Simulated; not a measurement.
Entries from a set of simulations; values are calculated unless marked as measured.

```
LiMgIO: relaxing a made-up structure
1.0
     3.51229    0.00000    0.00000
     0.00000    3.51229    0.00000
     0.00000    0.00000    5.83781
I Mg O Li
1 1 1 1
Direct
  0.00000 0.00000 0.50000
  0.00000 0.00000 0.00000
  0.50000 0.50000 0.00000
  0.50000 0.50000 0.50000
# method: DFT, PBE, plane-wave PAW, files of the set soft_1, scalar-relativistic, no spin, cell and ions relaxed at zero pressure; PAW set soft_1 (and 1 further level or step)
# program: unnamed code
# settings of one run: cutoff 420 eV, 8×8×5 k-mesh, Fermi-Dirac occupations, smearing width 0.05 eV, PAW set soft 1
# cost: 2 runs, 13 s in all on 4 threads of Arm Neoverse V1, shared host (the runs of this entry)
# notes: Spin-orbit coupling is left out, which can matter for elements this heavy.
# space group, relaxed: P4/mmm
# conventional cell: a = 3.512, b = 3.512, c = 5.838 Å; α = 90.0°, β = 90.0°, γ = 90.0°
# volume per atom: 18.00 Å³ (guess 18.53)
```

[Logs are printed without paths, hosts, clocks, repeated set-up lines and the standing remarks that a program may print on its own settings, such as how far it seeks lower states.]

[Hosts, paths, dates, database ids (printed as entryN), source tags and the programs' standing remarks are cut or masked in the printed files.]
